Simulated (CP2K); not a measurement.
## Inner-shell spectrum of triflate

Where do the core excitations of triflate lie (S L₂,₃ edge), and which settings decide that?

Calculated with CP2K 2026.2; linear-response TDDFT with core-valence separation, all-electron GAPW.

**1. The structure**

Bond lengths: O1–S2 1.469 Å, S2–O3 1.469 Å, S2–O4 1.469 Å, S2–C5 1.870 Å, C5–F6 1.372 Å, C5–F7 1.372 Å, C5–F8 1.372 Å. Angles: O1–S2–O3 113.1°, O1–S2–O4 113.1°, O1–S2–C5 105.5°, O3–S2–O4 113.1°, O3–S2–C5 105.5°, O4–S2–C5 105.5°, S2–C5–F6 113.0°, S2–C5–F7 113.0°, S2–C5–F8 113.0°, F6–C5–F7 105.7°, F6–C5–F8 105.7°, F7–C5–F8 105.7°.

**2. Geometry**

The start structure is a rough guess, built from the bonding pattern.

File run.inp:

```
&GLOBAL
  PROJECT mol
  RUN_TYPE GEO_OPT
  PRINT_LEVEL LOW
  PREFERRED_DIAG_LIBRARY SCALAPACK
&END GLOBAL
&MOTION
  &GEO_OPT
    OPTIMIZER BFGS
    MAX_ITER 60
    MAX_FORCE 6.0E-4
    MAX_DR 6.0E-3
    RMS_DR 3.0E-3
  &END GEO_OPT
&END MOTION
&FORCE_EVAL
  &DFT
    BASIS_SET_FILE_NAME BASIS_MOLOPT_UZH
    POTENTIAL_FILE_NAME POTENTIAL_UZH
    CHARGE -1
    &MGRID
      CUTOFF 320
      REL_CUTOFF 40
    &END MGRID
    &POISSON
      PERIODIC NONE
      PSOLVER WAVELET
    &END POISSON
    &SCF
      EPS_SCF 1.0E-6
      MAX_SCF 60
    &END SCF
    &XC
      &XC_FUNCTIONAL PBE
      &END XC_FUNCTIONAL
    &END XC
  &END DFT
  &SUBSYS
    &CELL
      ABC 11 11 11
      PERIODIC NONE
    &END CELL
    &TOPOLOGY
      &CENTER_COORDINATES
      &END CENTER_COORDINATES
    &END TOPOLOGY
    &COORD
      O     1.567200   -0.321200    1.163500
      S     0.976100   -0.034500   -0.150700
      O     1.341000    1.290400   -0.670500
      O     1.185800   -1.114100   -1.125200
      C    -0.870700    0.030800    0.134400
      F    -1.240100    1.000000    1.032400
      F    -1.378800   -1.144900    0.625900
      F    -1.580500    0.293500   -1.009700
    &END COORD
    &KIND O
      BASIS_SET TZV2P-MOLOPT-PBE-GTH-q6
      POTENTIAL GTH-PBE-q6
    &END KIND
    &KIND S
      BASIS_SET TZV2P-MOLOPT-PBE-GTH-q6
      POTENTIAL GTH-PBE-q6
    &END KIND
    &KIND C
      BASIS_SET TZV2P-MOLOPT-PBE-GTH-q4
      POTENTIAL GTH-PBE-q4
    &END KIND
    &KIND F
      BASIS_SET TZV2P-MOLOPT-PBE-GTH-q7
      POTENTIAL GTH-PBE-q7
    &END KIND
  &END SUBSYS
&END FORCE_EVAL
```

Launch:

```bash
> OMP_NUM_THREADS=2 cp2k.psmp -i run.inp -o run.out
```

Numbers of over 12 decimals in the logs are rounded to 6 here.

Output:

```text
 [... set-up and first SCF ...]
    14 DIIS/Diag.  0.16E-05    0.7     0.00000100      -136.7920977195 -1.80E-11
  *** SCF run converged in    14 steps ***
  Electronic density on regular grids:        -49.9999996250        0.0000003750
  Core density on regular grids:               48.9999999984       -0.0000000016
  Total charge density on r-space grids:       -0.9999996266
  Total charge density g-space grids:          -0.9999996266
  Overlap energy of the core charge distribution:               4.36994e-07
[...]
Total charge density on r-space grids:       -0.9999909513
  Total charge density g-space grids:          -0.9999909513
  Overlap energy of the core charge distribution:               4.57365e-07
  Self energy of the core charge distribution:               -355.189492
  Core Hamiltonian energy:                                     99.800260
  Hartree energy:                                             147.434199
  Exchange-correlation energy:                                -28.843069
  Total energy:                                              -136.798101
 ENERGY| Total FORCE_EVAL ( QS ) energy [hartree]           -136.798101
```

Run time: 3.3 min. Hardware: 2 threads of Arm Neoverse V1, shared host; peak memory 0.79 GiB; 5.4 min of CPU time.

The optimisation converged. Bond lengths (Å): O1–S2 1.467, S2–O3 1.468, S2–O4 1.467, S2–C5 1.889, C5–F6 1.371, C5–F7 1.383, C5–F8 1.371.

**3. S L₂,₃ edge, PBEh(45%), aug-cc-pVDZ**

One atom of each bonding pattern is excited: S2 (bonded to C and 3 O).

File run.inp:

```
&GLOBAL
  PROJECT mol
  RUN_TYPE ENERGY
  PRINT_LEVEL LOW
  PREFERRED_DIAG_LIBRARY SCALAPACK
&END GLOBAL
&FORCE_EVAL
  &DFT
    BASIS_SET_FILE_NAME EMSL_BASIS_SETS
    POTENTIAL_FILE_NAME POTENTIAL
    AUTO_BASIS RI_XAS MEDIUM
    CHARGE -1
    &MGRID
      CUTOFF 300
      REL_CUTOFF 50
      NGRIDS 5
    &END MGRID
    &QS
      METHOD GAPW
    &END QS
    &POISSON
      PERIODIC NONE
      PSOLVER WAVELET
    &END POISSON
    &SCF
      SCF_GUESS ATOMIC
      EPS_SCF 1.0E-07
      MAX_SCF 60
    &END SCF
    &RELATIVISTIC
      METHOD ZORA
      ZORA_TYPE MP
      TRANSFORMATION ATOM
    &END RELATIVISTIC
    &XC
      &XC_FUNCTIONAL
        &HYB_GGA_XC_PBEH
          _BETA 0.45
        &END HYB_GGA_XC_PBEH
      &END XC_FUNCTIONAL
      &HF
        FRACTION 0.45
        &MEMORY
          MAX_MEMORY 3600
        &END MEMORY
      &END HF
    &END XC
    &XAS_TDP
      &DONOR_STATES
        DEFINE_EXCITED BY_INDEX
        ATOM_LIST 2
        STATE_TYPES 2p
        N_SEARCH 12
        LOCALIZE
      &END DONOR_STATES
      TAMM_DANCOFF T
      N_EXCITED 16
      EXCITATIONS RCS_SINGLET
      EXCITATIONS RCS_TRIPLET
      SOC
      GRID S 150 200
      &KERNEL
        RI_REGION 3
        &XC_FUNCTIONAL
          &HYB_GGA_XC_PBEH
            _BETA 0.45
          &END HYB_GGA_XC_PBEH
        &END XC_FUNCTIONAL
        &EXACT_EXCHANGE
          FRACTION 0.45
        &END EXACT_EXCHANGE
      &END KERNEL
    &END XAS_TDP
    &LOCALIZE
    &END LOCALIZE
  &END DFT
  &SUBSYS
    &CELL
      ABC 12 12 12
      PERIODIC NONE
    &END CELL
    &TOPOLOGY
      &CENTER_COORDINATES
      &END CENTER_COORDINATES
    &END TOPOLOGY
    &COORD
      O     1.556226   -0.260289    1.184859
      S     1.012104   -0.039175   -0.159935
      O     1.283174    1.287023   -0.727311
      O     1.109226   -1.168474   -1.090886
      C    -0.851889    0.024217    0.140648
      F    -1.188771    1.024255    1.016352
      F    -1.365459   -1.157669    0.642444
      F    -1.554611    0.290112   -1.006171
    &END COORD
    &KIND O
      BASIS_SET aug-cc-pVDZ
      POTENTIAL ALL
    &END KIND
    &KIND S
      BASIS_SET aug-cc-pVDZ
      POTENTIAL ALL
    &END KIND
    &KIND C
      BASIS_SET aug-cc-pVDZ
      POTENTIAL ALL
    &END KIND
    &KIND F
      BASIS_SET aug-cc-pVDZ
      POTENTIAL ALL
    &END KIND
  &END SUBSYS
&END FORCE_EVAL
```

Output:

```text
[banner, memory and clock lines left out]
 [... set-up lines ...]
 [... banner ...]
 TOTAL NUMBERS AND MAXIMUM NUMBERS
  Total number of            - Atomic kinds:                                   4
                             - Atoms:                                          8
                             - Shell sets:                                    64
                             - Shells:                                        74
                             - Primitive Cartesian functions:                143
                             - Cartesian basis functions:                    204
                             - Spherical basis functions:                    188
  Maximum angular momentum of the orbital basis functions:                     2
 SCF PARAMETERS         Density guess:                                    ATOMIC
                        max_scf:                                              60
                        max_scf_history:                                       0
                        max_diis:                                              4
                        eps_scf:                                        1.00E-07
                        eps_scf_history:                                0.00E+00
                        eps_diis:                                       1.00E-01
                        eps_eigval:                                     1.00E-05
                        level_shift [a.u.]:                             0.000000
                        Mixing method:                           DIRECT_P_MIXING
                        No outer SCF
 Extrapolation method: initial_guess
 Number of electrons:                                                         74
 Number of occupied orbitals:                                                 37
 Number of molecular orbitals:                                                37
 Number of orbital functions:                                                188
 Number of independent orbital functions:                                    188
 SCF WAVEFUNCTION OPTIMIZATION
  Step     Update method      Time    Convergence         Total energy    Change
     1 P_Mix/Diag. 0.40E+00   18.0     0.45128215      -972.4025713066 -9.72E+02
     2 P_Mix/Diag. 0.40E+00    2.4     0.19223418      -968.4974972999  3.91E+00
     3 P_Mix/Diag. 0.40E+00    2.4     0.12481497      -966.2482135707  2.25E+00
     4 P_Mix/Diag. 0.40E+00    2.4     0.08144752      -964.9409783371  1.31E+00
     5 DIIS/Diag.  0.65E-02    2.4     0.05707085      -964.1728159117  7.68E-01
     6 DIIS/Diag.  0.35E-02    2.4     0.01044158      -963.0448497330  1.13E+00
     7 DIIS/Diag.  0.11E-01    2.4     0.01133573      -963.0440171339  8.33E-04
     8 DIIS/Diag.  0.33E-02    2.4     0.00464722      -963.0448659263 -8.49E-04
     9 DIIS/Diag.  0.11E-03    2.4     0.00007541      -963.0449496062 -8.37E-05
    10 DIIS/Diag.  0.39E-04    2.4     0.00001614      -963.0449496296 -2.34E-08
    11 DIIS/Diag.  0.18E-04    2.5     0.00000915      -963.0449496311 -1.44E-09
    12 DIIS/Diag.  0.58E-05    2.4     0.00000323      -963.0449496313 -2.48E-10
    13 DIIS/Diag.  0.96E-06    2.4     0.00000084      -963.0449496314 -5.09E-11
    14 DIIS/Diag.  0.70E-06    2.4     0.00000025      -963.0449496314 -2.96E-12
    15 DIIS/Diag.  0.37E-06    2.4     0.00000015      -963.0449496314  2.27E-13
    16 DIIS/Diag.  0.14E-06    2.4     0.00000006      -963.0449496314 -1.71E-12
  *** SCF run converged in    16 steps ***
  Electronic density on regular grids:        -50.5023836480       23.4976163520
  Core density on regular grids:               73.0000000000        0.0000000000
  Hard and soft densities (Lebedev):         -183.7077097457     -160.2100975460
  Total Rho_soft + Rho1_hard - Rho1_soft      -73.9999958477
  Total charge density (r-space):              -0.9999958477
  Total Rho_soft + Rho0_soft (g-space):        -0.9999963564
  Overlap energy of the core charge distribution:               1.80821e-06
  Self energy of the core charge distribution:               -733.476768
  Core Hamiltonian energy:                                   -271.186051
  Hartree energy:                                             113.419628
  Exchange-correlation energy:                                -16.752936
  Hartree-Fock Exchange energy:                               -38.396327
  GAPW| Exc from hard and soft atomic rho1:                   -32.782138
  GAPW| local Eh = 1 center integrals:                         16.129642
  Total energy:                                              -963.044950
  !===========================================================================!
  !                              XAS TDP                                      !
  !    Starting TDDFPT driven X-rays absorption spectroscopy calculations     !
  !===========================================================================!
  # Create and initialize the XAS_TDP environment
 LOCALIZE| The spread relative to a set of orbitals is computed
 LOCALIZE| Orbitals to be localized: Those with index between          1 and       12
 LOCALIZE| Spread defined by the Berry phase operator
 LOCALIZE| Optimal unitary transformation generated by Jacobi algorithm
  XAS_TDP| Reference calculation: Restricted Closed-Shell Kohn-Sham
  XAS_TDP| Tamm-Dancoff Approximation (TDA): On
  XAS_TDP| Transition Dipole Representation: VELOCITY
  XAS_TDP| EPS_PGF_XAS: 1.0E-05 (= EPS_PGF_ORB)
  XAS_TDP| EPS_FILTER: 1.0E-10
  XAS_TDP| Radial Grid(s) Info: Kind,  na,  nr
                                   S, 150, 200
  XAS_TDP| RI Region's Radius:  3.00 Ang
  XAS_TDP| XC Kernel Functional(s) used for the kernel:
 [... set-up lines ...]
  XAS_TDP| Exact Exchange Kernel: Yes
  EXACT_EXCHANGE| Scale: 0.450
  EXACT_EXCHANGE| Potential : Coulomb
  EXACT_EXCHANGE| EPS_SCREENING: 1.0E-08
  XAS_TDP| Overlap matrix occupation:  1.00
  # Localizing core orbitals for better identification
    Spread Functional     sum_in -w_i ln(|z_in|^2)    sum_in w_i(1-|z_in|^2)
                          sum_in w_i(1-|z_in|^2)/n
    Initial Spread (Berry) :                 1.4974110263        1.4933952438
                                             0.1244496037
    Localization by iterative Jacobi rotation
    Localization  for spin   1 converged in   3656 iterations
    Spread Functional     sum_in -w_i ln(|z_in|^2)    sum_in w_i(1-|z_in|^2)
                          sum_in w_i(1-|z_in|^2)/n
    Total Spread (Berry) :                   1.1896514990        1.1873292969
                                             0.0989441081
  # Diagonalize localized MOs wrt the KS matrix in the subspace of each excited
    atom for better donor state identification.
  # Assign the relevant subset of the   12  lowest energy MOs to excited atoms
                    Associated    Associated        Distance to   MO spread (Ang^2)
  Spin  MO index    atom index     atom kind    MO center (Ang)   -w_i ln(|z_ij|^2)
     1         1             2             S          1.072E-06           3.551E-03
     1         9             2             S          1.454E-04           7.614E-02
     1        10             2             S          1.316E-04           6.798E-02
     1        11             2             S          8.246E-05           6.808E-02
     1        12             2             S          6.708E-05           6.808E-02
  # Integrating the xc kernel on the atomic grids ...
      Excited atom, natoms in RI_REGION:
                 2                    8
  # Computing the RI 3-center Coulomb integrals ...
  # Computing the RI 3-center Exchange integrals for batch    1(/   1) of 1 atoms of kind: S
  # Start of calculations for donor state of type 2p for atom   2 of kind S
    The following localized MO(s) have been associated with the donor state(s)
    based on the overlap with the components of a minimal STO basis:
                                             Spin   MO index     overlap(sum)
                                                1         10          1.58018
                                                1         11          1.45804
                                                1         12          1.25774
    The next best overlap for spin 1 is 0.00744 for MO with index    9
    Mulliken population analysis retricted to the associated MO(s) yields:
                                                  Spin  MO index     charge
                                                     1        10      1.000
                                                     1        11      1.000
                                                     1        12      1.000
    Calculations done:
    First singlet XAS excitation energy (eV):                170.191502
    First triplet XAS excitation energy (eV):                169.552372
    First SOC XAS excitation energy (eV):                    169.268910
  !===========================================================================!
  !     End of TDDFPT driven X-rays absorption spectroscopy calculations      !
  !===========================================================================!
 ENERGY| Total FORCE_EVAL ( QS ) energy [hartree]           -963.044950
```

It took 64 s on 2 threads; peak memory 1.8 GiB; 1.8 min of CPU time.

188 basis functions. The leading line of an atom is its first one with 35 % of the strongest within 2.5 eV of its lowest line over the strength cut. The first lines with a strength over 0.0003, states within 0.01 eV together:

| atom | energy (eV) | states | strength, one atom |
| --- | --- | --- | --- |
| S2 (bonded to C and 3 O) | 169.66 | 2 | 0.0023 |
|  | 170.76 | 3 | 0.0176 |
|  | 171.43 | 1 | 0.0004 |
|  | 171.44 | 3 | 0.0008 |
|  | 171.47 | 1 | 0.0007 |
|  | 171.54 | 2 | 0.0012 |
|  | 171.62 | 4 | 0.0010 |

Broadened with Gaussians of full width 0.5 eV, alike atoms added (oscillator strength per eV; rows of zeros left out):

| E (eV) | sum |
| --- | --- |
| 169.25 | 0.001 |
| 169.50 | 0.003 |
| 169.75 | 0.004 |
| 170.00 | 0.001 |
| 170.25 | 0.002 |
| 170.50 | 0.016 |
| 170.75 | 0.034 |
| 171.00 | 0.019 |
| 171.25 | 0.007 |
| 171.50 | 0.014 |
| 171.75 | 0.021 |
| 172.00 | 0.026 |
| 172.25 | 0.032 |
| 172.50 | 0.023 |
| 172.75 | 0.014 |
| 173.00 | 0.011 |
| 173.25 | 0.014 |
| 173.50 | 0.013 |
| 173.75 | 0.007 |
| 174.00 | 0.004 |
| 174.25 | 0.004 |
| 174.50 | 0.003 |
| 174.75 | 0.003 |
| 175.00 | 0.002 |
| 175.25 | 0.001 |
| 175.50 | 0.002 |
| 175.75 | 0.006 |
| 176.00 | 0.010 |
| 176.25 | 0.006 |
| 176.50 | 0.003 |
| 176.75 | 0.002 |
| 177.00 | 0.004 |

**4. GW2X correction, S L₂,₃ edge**

Changed: GW2X switched on. The orbitals of the earlier run with this functional and basis are copied in, so most of the SCF is skipped.

Edit run.inp of step 3 so:

```diff
@@ -25,3 +25,3 @@
     &SCF
-      SCF_GUESS ATOMIC
+      SCF_GUESS RESTART
       EPS_SCF 1.0E-07
@@ -72,2 +72,4 @@
       &END KERNEL
+      &GW2X
+      &END GW2X
     &END XAS_TDP
```

Output:

```text
 [... SCF ...]
 Total energy:                                              -963.044950
 [...]
  # Start of calculations for donor state of type 2p for atom   2 of kind S
    The following localized MO(s) have been associated with the donor state(s)
    based on the overlap with the components of a minimal STO basis:
                                             Spin   MO index     overlap(sum)
                                                1         10          1.58018
                                                1         11          1.45805
                                                1         12          1.25774
    The next best overlap for spin 1 is 0.00744 for MO with index    9
    Mulliken population analysis retricted to the associated MO(s) yields:
                                                  Spin  MO index     charge
                                                     1        10      1.000
                                                     1        11      1.000
                                                     1        12      1.000
    - GW2X correction for donor MO with spin  1 and MO index   10:
                             iteration                convergence (eV)
                                     1                        9.391652
                                     2                        0.698280
                                     3                        0.007998
      Final GW2X shift for this donor MO (eV):   3.153920
    - GW2X correction for donor MO with spin  1 and MO index   11:
                             iteration                convergence (eV)
                                     1                        9.165701
[...]
Final GW2X shift for this donor MO (eV):   3.164356
    - GW2X correction for donor MO with spin  1 and MO index   12:
                             iteration                convergence (eV)
[...]
3                        0.060737
                                     4                        0.000046
      Final GW2X shift for this donor MO (eV):   3.098120
    Calculations done:
    First singlet XAS excitation energy (eV):                173.289668
    First triplet XAS excitation energy (eV):                172.706079
    First SOC XAS excitation energy (eV):                    172.416655
    Ionization potentials for XPS (GW2X + SOC):              172.922315
                                                             171.783725
                                                             171.710133
  !===========================================================================!
  !     End of TDDFPT driven X-rays absorption spectroscopy calculations      !
  !===========================================================================!
 ENERGY| Total FORCE_EVAL ( QS ) energy [hartree]           -960.438720
```

Run time: 30 s. Hardware: 2 threads; peak memory 2 GiB.

The closing ENERGY line (-960.439 Ha) differs from the SCF total energy (-963.045 Ha); it is printed after the GW2X step and isn't used here.

The lowest line over the strength cut lies at 172.79 eV, against 169.66 eV (PBEh(45%), aug-cc-pVDZ).

Core ionisation energies at this level: S2 171.71/171.78/172.92 eV; the 2p½ level lies 1.18 eV above the 2p3/2 pair.

(Part 1 of 2 ends here.)

[Banner, clock and machine lines of the logs are left out without a mark of their own.]

[Logs are printed without paths, hosts, clocks, repeated set-up lines and the standing remarks that a program may print on its own settings, such as how far it seeks lower states.]

[Hosts, paths, dates, database ids (printed as entryN), source tags and the programs' standing remarks are cut or masked in the printed files.]
